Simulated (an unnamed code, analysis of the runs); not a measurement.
# Scatterers in a linear C chain, part 5 of 5

Wanted: T(E), conductance and thermopower of the chain with each of a few defects.

unnamed code; DFT LDA, plane waves, PAW; relaxation of a chain's period (the session's first sound run).

So far, conductance of the junction (G₀): step 4 (the open system, 16 atoms, spin none, defect one atom moved sideways, not …) 1.99; step 7 (transmission between the leads, 16 atoms, spin collinear, defect two C replaced …) 0.402; step 10 (transmission, 17 atoms, spin none, defect S placed at the side, bridge site) 0.784.

## (11) Landauer integrals, 17 atoms

This step: Landauer integrals over the computed T(E), interpolated linearly between its energies (analysis of the runs above).

Numbers from this step:

| Quantity | Value |
| --- | --- |
| conductance at 300 K, interpolated from T(E) | 0.7835 G₀ |
| thermopower at 300 K | -5.450 μV/K |
| Lorenz number over L0 | 0.9925 |

T(E) held rigid; rough near sharp steps of T(E). Conductance at 300 K against shift of the leads' level:

shift of the leads' level (eV), conductance at 300 K (G₀) and a bar:
```
    -1.65       0.43 ##########
    -1.55       0.38 #########
    -1.40       0.30 #######
    -1.30       0.25 #####
    -1.20       0.19 ###
    -1.10       0.13 ##
    -0.95       0.07 
    -0.85       0.06 
    -0.75       0.10 #
    -0.65       0.16 ###
    -0.50       0.32 #######
    -0.40       0.43 ##########
    -0.30       0.54 ##############
    -0.15       0.68 #################
    -0.05       0.75 ####################
     0.05       0.81 #####################
     0.15       0.86 #######################
     0.30       0.91 ########################
     0.40       0.94 #########################
     0.50       0.96 #########################
     0.65       0.99 ##########################
     0.75       1.00 ###########################
     0.85       1.02 ###########################
     0.95       1.03 ###########################
     1.10       1.05 ############################
     1.20       1.06 ############################
     1.30       1.07 #############################
     1.40       1.09 #############################
     1.55       1.11 ##############################
     1.65       1.12 ##############################
```

T(E) held rigid; rough near sharp steps of T(E). Table of thermopower at 300 K by shift of the leads' level:

| shift of the leads' level (eV) | thermopower at 300 K (μV/K) |
| --- | --- |
| -1.6 | 8.42 |
| -1.4 | 13.6 |
| -1.2 | 23.1 |
| -1.0 | 29.8 |
| -0.8 | -29.9 |
| -0.6 | -34.3 |
| -0.4 | -19.1 |
| -0.2 | -10.1 |
| 0.0 | -5.45 |
| 0.2 | -3.13 |
| 0.4 | -1.94 |
| 0.6 | -1.33 |
| 0.8 | -1.01 |
| 1.0 | -0.869 |
| 1.2 | -0.834 |
| 1.4 | -0.873 |
| 1.6 | -0.968 |

The two levels move by half the bias each and T(E) is held rigid. Current from the zero-bias T(E) against bias:

| bias (V) | current from the zero-bias T(E) (μA) |
| --- | --- |
| 0.000 | 0 |
| 0.100 | 6.07 |
| 0.200 | 12.1 |
| 0.300 | 18.1 |
| 0.400 | 24.0 |
| 0.500 | 29.8 |
| 0.600 | 35.5 |
| 0.700 | 41.1 |
| 0.800 | 46.5 |
| 0.900 | 51.7 |
| 1.000 | 56.8 |
| 1.100 | 61.7 |
| 1.200 | 66.3 |
| 1.300 | 70.9 |
| 1.400 | 75.3 |
| 1.500 | 79.6 |
| 1.600 | 83.8 |
| 1.700 | 88.0 |
| 1.800 | 92.2 |
| 1.900 | 96.5 |
| 2.000 | 101 |

The thermopower is -5.45 μV/K. The Lorenz ratio is 0.99, where the Wiedemann-Franz law gives 1. Moving the level by up to 0.1 eV either way gives -7.4 to -4.1 μV/K.

## (12) A repeat with changed settings

This step: DFT LDA, plane waves, PAW; transmission of a junction in a chain; changed: scf.occupations.method = "gaussian", scf.occupations.width = 0.025, scf.mixing.preconditioner = "none" (unnamed code).

System of this step: linear C chain, one atom moved sideways, not relaxed. The cell holds 16 atoms: 16 C. Cell: a = 7.500 Å, b = 7.500 Å, c = 20.407 Å, α = 90.0°, β = 90.0°, γ = 90.0°. Regions: held atoms, 8 atoms (8 C); free atoms, 8 atoms (8 C). Vacuum lies along a and b. The structure's axis is c.

The atoms of the transmission run (one atom moved sideways, not relaxed) are kept and the input is varied, to see whether the result depends on it. The ELF is not written this time.

input.yaml reads:

```yaml
crystal:
  lattice:
    - [7.5, 0.0, 0.0]
    - [0.0, 7.5, 0.0]
    - [0.0, 0.0, 20.4067574274]
  atoms:
    - { symbol: C, position: [0.5, 0.5, 0.0] }
    - { symbol: C, position: [0.5, 0.5, 0.0625] }
    - { symbol: C, position: [0.5, 0.5, 0.125] }
    - { symbol: C, position: [0.5, 0.5, 0.1875] }
    - { symbol: C, position: [0.5, 0.5, 0.25] }
    - { symbol: C, position: [0.5, 0.5, 0.3125] }
    - { symbol: C, position: [0.5, 0.5, 0.375] }
    - { symbol: C, position: [0.5, 0.5, 0.4375] }
    - { symbol: C, position: [0.553333333, 0.5, 0.5] }
    - { symbol: C, position: [0.5, 0.5, 0.5625] }
    - { symbol: C, position: [0.5, 0.5, 0.625] }
    - { symbol: C, position: [0.5, 0.5, 0.6875] }
    - { symbol: C, position: [0.5, 0.5, 0.75] }
    - { symbol: C, position: [0.5, 0.5, 0.8125] }
    - { symbol: C, position: [0.5, 0.5, 0.875] }
    - { symbol: C, position: [0.5, 0.5, 0.9375] }
kpoints:
  mp_grid: { grid: [1, 1, 6] }
scf:
  occupations: { method: gaussian, width: 0.025 }
  mixing: { preconditioner: none }
hamiltonian:
  xc: lda
output:
  transmission:
    e_range: [-2, 2]
    de: 0.035
    kmesh: [1, 1]
    reduced_basis: true
    leads: [[15, 0]]
  dos: { projected: true, e_range: [-4, 3] }
  write_potential: true
  write_density: true
  volumetric_format: npy
```

On the command line:

```sh
$ dft run input.yaml --threads 4 --pin off --max-ram 8192MiB --backend cpu --events-out ev --progress --plain --runs-dir out
```

Numbers of over 12 decimals in the logs are rounded to 6 here.

Log:

```text
[...]
Crystal: 16 atoms, lattice volume = 1147.880 Å³
Basis set: ecut = 420 eV, 22501 PW (Γ)
Bands: 48, of which v1, the nominal top of the filled ones, is band 32 counted from 1 (31 counted from 0)
Symmetry: 4 space group operations
[...]
k-points: 4 of 6
[...]
SCF iter   1: F=—  HF=-3867.831888 eV  |F-HF|=—  |Δ(HF+E_count)|=         —  Δρ=4.61e-3  dr2=1.06e-1  ethr=1.77e-3  ⟨swp⟩=13.0  Hψ=1336  notcnv=0  defer=15
[...]
SCF iter  11: F=-3867.848306 eV  HF=-3867.848306 eV  |F-HF|=2.44e-9  |Δ(HF+E_count)|=   2.84e-8  Δρ=2.01e-6  dr2=3.11e-8  ethr=1.56e-10  ⟨swp⟩=19.8  Hψ=1336  notcnv=0
SCF 1 converged in 11 iterations: F = -3867.848306 eV  dr2 = 3.11e-8
[...]
transmission: 26 of 156 steps passed
transmission: 52 of 156 steps passed
[...]
transmission: 156 of 156 steps passed
[...]
SCF converged after 11 iterations
Free energy (F): -3867.848306 eV
[...]
Internal energy: -3867.842847 eV  (E = F + TS)
E sigma→0 (E₀):  -3867.845576 eV
Entropy (-TS):   -0.005459 eV (-0.341 meV/atom)
Fermi energy:    -4.030145 eV
[...]
--- Band table (eV) ---
  k-point 0: bands = [... 28 lower, -6.3053, -6.2915, -4.1143, -4.0347, -4.0194, -4.0100, -1.4880, -1.2008, ... 12 higher]
  k-point 1: bands = [... 28 lower, -5.9831, -5.9762, -4.4875, -4.4402, -3.6481, -3.5735, -1.8340, -1.6623, ... 12 higher]
  k-point 2: bands = [... 28 lower, -5.6332, -5.6183, -4.8831, -4.8494, -3.2144, -3.1172, -2.2895, -2.1594, ... 12 higher]
  k-point 3: bands = [... 28 lower, -5.2941, -5.2561, -5.2374, -5.2284, -2.8421, -2.6707, -2.6675, -2.6230, ... 12 higher]
--- Transmission ---
  basis      : 497 plane waves across, 26 finite elements along
  points     : 1, standing for a mesh of 1 x 1
[...]
filled         : 12.4 meV over the level at which it is neutral
    channels       : 2.000000e0 a spin
[...]
junction   : crystal 0 to crystal 0, 0.11 to 19.24 Å
    transmission   : 1.989618e0 a spin
[...]
conductance    : 2.7405e14 S/m² at 300 K (2.7405e14 on every other energy)
[...]
resistance     : 1.9059e-5 Ω µm² beyond half of each lead's own
```

Elapsed: 17 s, on 4 threads of Intel Xeon Platinum 8488C (Sapphire Rapids), shared host; peak memory 1.2 GiB; 53 s of CPU time.

This step gave:

```yaml
energy_at_zero_smearing: -3867.8456 eV
transmission_at_the_energy_nearest_the_fermi_level_one_spin: 1.990
step_of_the_lead_s_hamiltonian: 4.1 meV
conductance_of_the_junction: 1.990 G₀
```

The transmission, one spin by energy, zero at the Fermi level:

| energy (eV) | transmission, one spin |
| --- | --- |
| -2.000 | 1.99 |
| -1.895 | 1.99 |
| -1.790 | 1.99 |
| -1.685 | 1.99 |
| -1.615 | 1.99 |
| -1.510 | 1.99 |
| -1.405 | 1.99 |
| -1.300 | 1.99 |
| -1.195 | 1.99 |
| -1.090 | 1.99 |
| -0.985 | 1.99 |
| -0.915 | 1.99 |
| -0.810 | 1.99 |
| -0.705 | 1.99 |
| -0.600 | 1.99 |
| -0.495 | 1.99 |
| -0.390 | 1.99 |
| -0.285 | 1.99 |
| -0.215 | 1.99 |
| -0.110 | 1.99 |
| -0.005 | 1.99 |
| 0.100 | 1.99 |
| 0.205 | 1.99 |
| 0.310 | 1.99 |
| 0.415 | 1.98 |
| 0.485 | 1.98 |
| 0.590 | 1.98 |
| 0.695 | 1.98 |
| 0.800 | 1.98 |
| 0.905 | 1.97 |
| 1.010 | 1.97 |
| 1.115 | 1.97 |
| 1.185 | 1.96 |
| 1.290 | 1.96 |
| 1.395 | 1.96 |
| 1.500 | 1.95 |
| 1.605 | 1.95 |
| 1.710 | 1.94 |
| 1.815 | 1.94 |
| 1.885 | 1.93 |

The open channels of the lead, one spin stays at 2 for energy from -2 to 1.99 eV.

It took 17 s against 17 s for the run it varies, and the conductance is 1.99 G₀ against 1.99 G₀.

Side by side:

| quantity | this run | the run it varies | difference |
| --- | --- | --- | --- |
| transmission at the energy nearest the Fermi level, one spin | 1.9896 | 1.9895 | 1.3e-4 |
| conductance of the junction (G₀) | 1.9896 | 1.9895 | 7.3e-5 |

## (13) Outcome

| Quantity | Value |
| --- | --- |
| conductance of the perfect wire | 2.00 G₀ |
| conductance, one atom moved sideways, not relaxed | 1.99 G₀ |
| thermopower, one atom moved sideways, not relaxed | 0.0320 μV/K |
| conductance, two C replaced by Ni, 2 periods apart | 0.402 G₀ |
| thermopower, two C replaced by Ni, 2 periods apart | -0.463 μV/K |
| conductance, S placed at the side, bridge site | 0.784 G₀ |
| thermopower, S placed at the side, bridge site | -5.45 μV/K |

The lowest conductance comes with two C replaced by Ni, 2 periods apart (0.402 G₀) and the highest with one atom moved sideways, not relaxed (1.99 G₀). With one atom moved sideways, not relaxed, 99 % of the conductance of that run's own lead (2.00 G₀) is left, so it scatters little at the Fermi level. With two C replaced by Ni, 2 periods apart, 20 % of the conductance of that run's own lead (2.00 G₀) is left, so it blocks most of the current. With S placed at the side, bridge site, 39 % of the conductance of that run's own lead (2.00 G₀) is left. Transport is coherent and elastic here: the atoms are frozen, so scattering by vibrations plays no part. With S placed at the side, bridge site several atoms of the wire itself moved far in the relaxation, so the changed stretch between the held leads may scatter as well as the defect. Adsorbates are named by the site where they were placed; the distances after each relaxation show where they ended. The free region is short: held atoms still bear up to 1.4 eV/Å after a relaxation, and in that cell it isn't centred on the defect. No search over magnetic orders was made; another may lie lower. In 1 run the program finds the step of the lead's Hamiltonian too large, so longer leads may change the transmission. The adsorbed S moved by 0.9 Å in the relaxation, so the site named is where it was put. The program marked the mesh across the current as unconverged: one point across may be too few, as where atoms come near their images or a face has no vacuum. The lead's cell of one atom keeps the chain straight and evenly spaced; a zigzag or dimerised form may lie lower.

[Logs are printed without paths, hosts, clocks, repeated set-up lines and the standing remarks that a program may print on its own settings, such as how far it seeks lower states.]

[Hosts, paths, dates, database ids (printed as entryN), source tags and the programs' standing remarks are cut or masked in the printed files.]
